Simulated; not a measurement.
# Simulated STM of Fe monolayer on Rh(100), started antiferromagnetic, part 3 of 3

Aim: Tersoff-Hamann images and vacuum spectra of Fe monolayer on Rh(100), started antiferromagnetic.

Plane-wave DFT, PBE, built-in PAW (the session's first sound run).

So far, work function, upper face (eV): step 2 (relaxing the slab) 4.40.

## (3) Band densities for the images (continued)

Level of this step: plane-wave DFT, PBE, built-in PAW; Tersoff-Hamann images.

Band density in the ca plane at fractional y = 0.000, with atoms of Rh and Fe within 0.2 Å of it.

Ten steps, logarithmic in the rise over the least value, from '0' (0.00 Å⁻³) to '9' (0.20 Å⁻³), each cell a mean:
```
34678763000146775310002698421100000000000000
23467531122125664211112465321100000000000000
12233212454212332124432222211000000000000000
01111124686521111246654111111000000000000000
00000036888741001357764211111000000000000000
01100036787631001257764211111000000000000000
11222113576311211135543112211000000000000000
12345421243113543112222344321000000000000000
24568652010136765210012577421100000000000000
35788873000146776310001699421100000000000000
```
Columns run along c (16.0 Å, from fractional 0.29 to 0.94 of the cell), rows up along a (3.8 Å). Atoms in or near the plane, at fractional coordinates: Rh at (0.35, 0.00), Rh at (0.42, 0.50), Rh at (0.50, 0.00), Rh at (0.58, 0.50), Fe at (0.65, 0.00).

Band density in the ca plane at fractional y = 0.000, with atoms of Rh and Fe within 0.2 Å of it.

Values in units of 1e-1 Å⁻³, 6 rows by 16 columns, each cell a mean:
```
0.7 3.8 1.1 0.1 0.6 2.3 0.3 0.1 1.9 2.2 0.1 0.0 0.0 0.0 0.0 0.0
0.2 0.6 0.2 1.0 0.2 0.4 0.2 0.7 0.2 0.3 0.1 0.0 0.0 0.0 0.0 0.0
0.1 0.1 0.9 3.6 0.9 0.0 0.7 2.4 0.3 0.1 0.1 0.0 0.0 0.0 0.0 0.0
0.1 0.1 0.6 2.7 0.6 0.1 0.5 1.9 0.3 0.1 0.1 0.0 0.0 0.0 0.0 0.0
0.3 1.3 0.3 0.5 0.3 0.9 0.2 0.3 0.4 0.5 0.1 0.0 0.0 0.0 0.0 0.0
1.0 5.1 1.7 0.0 0.8 2.7 0.4 0.0 3.0 3.4 0.1 0.0 0.0 0.0 0.0 0.0
```
Columns run along c (16.0 Å, from fractional 0.29 to 0.94 of the cell), rows up along a (3.8 Å). Atoms in or near the plane, at fractional coordinates: Rh at (0.35, 0.00), Rh at (0.42, 0.50), Rh at (0.50, 0.00), Rh at (0.58, 0.50), Fe at (0.65, 0.00).

By hand: a state at energy E under a flat barrier decays with κ = 0.512 √(barrier in eV) Å⁻¹. For the window at +0.1 V the mean barrier is 4.43 − (+0.05) = 4.38 eV, so κ = 1.07 Å⁻¹ for states at the zone centre; the fit gives 1.07 Å⁻¹. The two agree.

Over the biases and setpoints the corrugation runs from 0.025 to 0.048 Å.

## (4) The same run with other settings

A run with a changed input: it repeats the earlier run that gave the images with kpoints.mp_grid.grid from [16, 16, 1] to [4, 4, 1]; its output block differs too.

input.yaml reads:

```yaml
crystal:
  lattice:
    - [3.8, 0.0, 0.0]
    - [0.0, 3.8, 0.0]
    - [0.0, 0.0, 24.5197183099]
  atoms:
    - { symbol: Rh, position: [0.0, 0.0, 0.3466597737] }
    - { symbol: Rh, position: [0.5, 0.5, 0.3466597737] }
    - { symbol: Rh, position: [0.0, 0.5, 0.424148429] }
    - { symbol: Rh, position: [0.5, 0.0, 0.424148429] }
    - { symbol: Rh, position: [0.0, 0.0, 0.5020384942] }
    - { symbol: Rh, position: [0.5, 0.5, 0.5020384945] }
    - { symbol: Rh, position: [0.0, 0.5, 0.5841264278] }
    - { symbol: Rh, position: [0.5, 0.0, 0.5841264278] }
    - { symbol: Fe, position: [0.0, 0.0, 0.6520018959], spin: 3.0 }
    - { symbol: Fe, position: [0.5, 0.5, 0.6520018973], spin: -3.0 }
magnetization:
  spin_polarized: true
kpoints:
  mp_grid: { grid: [4, 4, 1] }
hamiltonian:
  xc: pbe
scf:
  occupations: { method: fermi_dirac, width: 0.05 }
  convergence: { dr2_threshold: 1.0e-09 }
  n_extra_bands: 22
efield:
  axis: 3
  dipole_correction: true
  ramp_position: 0.97
  ramp_width: 0.06
output:
  band_densities: [{ e_range: [-0.5, 0] }, { e_range: [0, 0.5] }]
  write_potential: true
  write_density: true
  volumetric_format: npy
```

The run is started by

```console
$ dft run input.yaml --threads 4 --pin off --max-ram 6144MiB --backend cpu --events-out ev --progress --plain --runs-dir out
```

Numbers of over 12 decimals in the logs are rounded to 6 here.

What it wrote:

```text
[...]
Crystal: 10 atoms, lattice volume = 354.065 Å³
Basis set: ecut = 420 eV, 6913 PW (Γ)
Bands: 106, of which v1, the nominal top of the filled ones, is band 84 counted from 1 (83 counted from 0)
Symmetry: 8 space group operations
k-points: 6 of 16
[...]
Starting moments: Σ|m| = 6 μB on 2 of 10 sites
[...]
SCF iter   1: F=—  HF=-60183.012571 eV  |F-HF|=—  |Δ(HF+E_count)|=         —  Δρ=3.35e-2 (↑3.35e-2 ↓3.35e-2)  dr2=2.90e1  dr2_m=1.88e-1  M=0.009 μB ∫|m|=6.403 μB  β_m=0.30  ethr=3.10e-3  p=-0.000 e·Å  D=-1.24e-6 V/Å  ΔV_dip=0.00 eV  dr2_dipole=5.21e0  V_vac-E_F(+/−)=5.85/5.85 eV  ⟨swp⟩=7.3  Hψ=5429  notcnv=0  defer=27
[...]
SCF iter  18: F=-60179.851571 eV  HF=-60179.851571 eV  |F-HF|=5.38e-10  |Δ(HF+E_count)|=  2.18e-11  Δρ=2.97e-7 (↑2.97e-7 ↓1.61e-7)  dr2=7.91e-10  dr2_m=3.93e-11  M=0.000 μB ∫|m|=6.817 μB  ethr=1.00e-12  p=0.057 e·Å  D=2.90e-2 V/Å  ΔV_dip=-0.71 eV  dr2_dipole=3.76e-11  V_vac-E_F(+/−)=4.46/5.17 eV  ⟨swp⟩=12.2  Hψ=4518  notcnv=0
SCF 1 converged in 18 iterations: F = -60179.851571 eV  dr2 = 7.91e-10
[...]
SCF converged after 18 iterations
Magnetization: 0.0000 μB (84.0000 up, 84.0000 down)
Absolute magnetization: 6.8164 μB (∫|ρ↑−ρ↓|, with the PAW one-centre terms)
[...]
Per-site moments (μB) at R_I (Å): [(0.068932, 1.108390), (-0.068938, 1.108390), (2.7588811131966335e-7, 1.108390), (2.7588811095837124e-7, 1.108390), (-0.110556, 1.108390), (0.110563, 1.108390), (1.6625843905062238e-6, 1.041908), (1.6625843902203936e-6, 1.041908), (2.885297, 1.041908), (-2.885299, 1.041908)]
Free energy (F): -60179.851571 eV
[...]
Internal energy: -60179.757371 eV  (E = F + TS)
E sigma→0 (E₀):  -60179.804471 eV
Entropy (-TS):   -0.094201 eV (-9.420 meV/atom)
Fermi energy:    5.251859 eV
Dipole field:    D = 0.029021 V/Å  (p = 0.056785 e·Å, saw-weighted, corrected)
Work function:   Φ+ = 4.4553 eV   Φ− = 5.1669 eV
[...]
--- Band table (eV; the first three rows and the last of 12) ---
  k-point 0 ↑: bands = [... 80 lower, 5.4306, 5.4379, 5.6880, 5.6880, 5.7935, 5.9648, 5.9981, 6.0649, ... 18 higher]
  k-point 1 ↑: bands = [... 80 lower, 4.7991, 5.0389, 5.1710, 5.2788, 5.3239, 5.4177, 5.4258, 5.5566, ... 18 higher]
  k-point 2 ↑: bands = [... 80 lower, 4.1590, 4.2838, 4.3839, 4.4957, 4.5636, 4.8273, 5.1453, 5.4127, ... 18 higher]
  k-point 5 ↓: bands = [... 80 lower, 4.8456, 5.3471, 5.4933, 5.4960, 5.4960, 5.5144, 5.7590, 5.7885, ... 18 higher]
--- Band densities, each state counted as filled ---
  window                                       electrons  max residual (eV)  cut levels
  e_range: [-0.5, 0]                 3.312500 + 3.312500             2.6e-6           0
  e_range: [0, 0.5]                  4.187500 + 4.187500             5.4e-6           0
```

Elapsed: 29 s, on 4 threads of Arm Neoverse V1, shared host; peak memory 1.2 GiB; 1.9 min of CPU time.

```csv
quantity,this run,earlier run,difference
"work function, upper face (eV)",4.455,4.430,0.025
"work function, lower face (eV)",5.167,5.036,0.13
dipole along the normal (e·Å),0.05678,0.04833,0.0084
decay constant at -0.5 V (Å⁻¹),1.212,1.178,0.033
"corrugation at -0.5 V, setpoint from 3.5 Å (Å)",0.04723,0.04203,0.0052
"corrugation at -0.5 V, setpoint from 3.5 Å, polarised tip (Å)",0.1859,0.1776,0.0084
decay constant at +0.5 V (Å⁻¹),1.098,1.039,0.059
"corrugation at +0.5 V, setpoint from 3.5 Å (Å)",0.02431,0.02792,-0.0036
```

What moves beyond 0.01 in its unit (for the dipole 0.5 % and 5e-5 e·Å, for corrugations under 0.1 Å a tenth of their size): dipole along the normal (+0.00845 e·Å), work function, lower face (+0.131 eV), decay constant at +0.5 V (+0.0586 Å⁻¹), decay constant at -0.5 V (+0.0335 Å⁻¹) and work function, upper face (+0.0249 eV), among others.

The change shows in the results, which are not taken further.

## (5) The same run with other settings

Another changed input: it repeats the earlier run that gave the images with scf.algorithm to direct_min; its output block differs too.

Edit input.yaml of step 4 so:

```diff
@@ -19,3 +19,3 @@
 kpoints:
-  mp_grid: { grid: [4, 4, 1] }
+  mp_grid: { grid: [16, 16, 1] }
 hamiltonian:
@@ -26,2 +26,3 @@
   n_extra_bands: 22
+  algorithm: direct_min
 efield:
```

What it wrote:

```text
scf.n_extra_bands = 22 over 84 filled bands (N_el = 168.0): the run solves 106 bands
Engine: dft, aarch64-unknown-linux-gnu
Pseudopotentials: kind: paw
Pseudopotential: Rh, paw, valence charge 17, recommended cutoff 420 eV (normal), Rh.paw
Pseudopotential: Fe, paw, valence charge 16, recommended cutoff 420 eV (normal), Fe.paw
Functional definition: PBE
  parameter kappa = 0.804
  parameter beta = 0.066725
  exchange = pbe_x(kappa = kappa, mu = beta*pi^2/3)
  correlation = pbe_c(beta = beta)
Error: memory limit exceeded: the `scf loop` phase needs 7.33 GiB against the run's memory maximum of 6.00 GiB; largest carriers: free-energy minimisation 5.40 GiB, wavefunctions 0.98 GiB, unmodelled-tail allowance 0.36 GiB, open shells' way back 0.14 GiB, open shells' solve in a pass 0.09 GiB; wavefunction blocks cannot be spilled: direct minimisation (scf.algorithm: direct_min) keeps further sets of wavefunction blocks in memory
with nothing else changed it takes a maximum of at least 7.34 GiB, with nothing to spare, and 8.07 GiB leaves up to a tenth: --max-ram 8.07GiB where that set the maximum, else more of the term that did, and with no share typed, where 8.07 GiB is over 0.88 of the host's memory or its container's limit, a share of 0.88 or more that holds the maximum too (--max-ram-frac F), where one does; The budget is ten elevenths of [...]
```

Run time: 0.32 s. Hardware: 4 threads; peak memory 0.2 GiB.

The program refused the input before any cycle.

The program's message: “Error: memory limit exceeded: the `scf loop` phase needs 7.33 GiB against the run's memory maximum of 6.00 GiB; largest carriers: free-energy minimisation 5.40 GiB, wavefunctions 0.98 GiB, unmodelled- …”

## (6) Summary of results

```yaml
work_function: 4.43 eV
filled_states_sample_bias_minus_0p1_v_setpoint_the_mean_density_at_3p5_a: corrugation 0.039 Å, highest over Fe
filled_states_sample_bias_minus_0p5_v_setpoint_the_mean_density_at_3p5_a: corrugation 0.042 Å, highest over Fe
filled_states_sample_bias_minus_1_v_setpoint_the_mean_density_at_3p5_a: corrugation 0.031 Å, highest over Fe
empty_states_sample_bias_plus_0p1_v_setpoint_the_mean_density_at_3p5_a: corrugation 0.025 Å, highest over Fe
empty_states_sample_bias_plus_0p5_v_setpoint_the_mean_density_at_3p5_a: corrugation 0.028 Å, highest over Fe
empty_states_sample_bias_plus_1_v_setpoint_the_mean_density_at_3p5_a: corrugation 0.048 Å, highest over Fe
```

The bright spots lie over Fe in the filled states and over Fe in the empty states, with corrugations from 0.025 to 0.048 Å. Between 3 and 5 Å the density falls as exp(−2κz) with κ from 1.00 to 1.18 Å⁻¹, so the current drops by a factor of 7.5 to 11 per ångström. A spin-polarised tip changes the corrugation; over all biases run the largest change is from 0.042 to 0.18 Å. Atoms of opposite moment, alike to a plain tip, then look different. Windows of 0.1 eV or less hold few states of the mesh, so their images are sensitive to sampling. The Tersoff-Hamann model takes an s-wave tip and leaves out forces between tip and sample. The in-plane cell was held at the value typed in, not relaxed. The magnetic order is the one reached from the typed start; other orders were not compared. Spin-orbit coupling is left out, which matters for the bands of elements this heavy.

[Logs are printed without paths, hosts, clocks, repeated set-up lines and the standing remarks that a program may print on its own settings, such as how far it seeks lower states.]

[Hosts, paths, dates, database ids (printed as entryN), source tags and the programs' standing remarks are cut or masked in the printed files.]
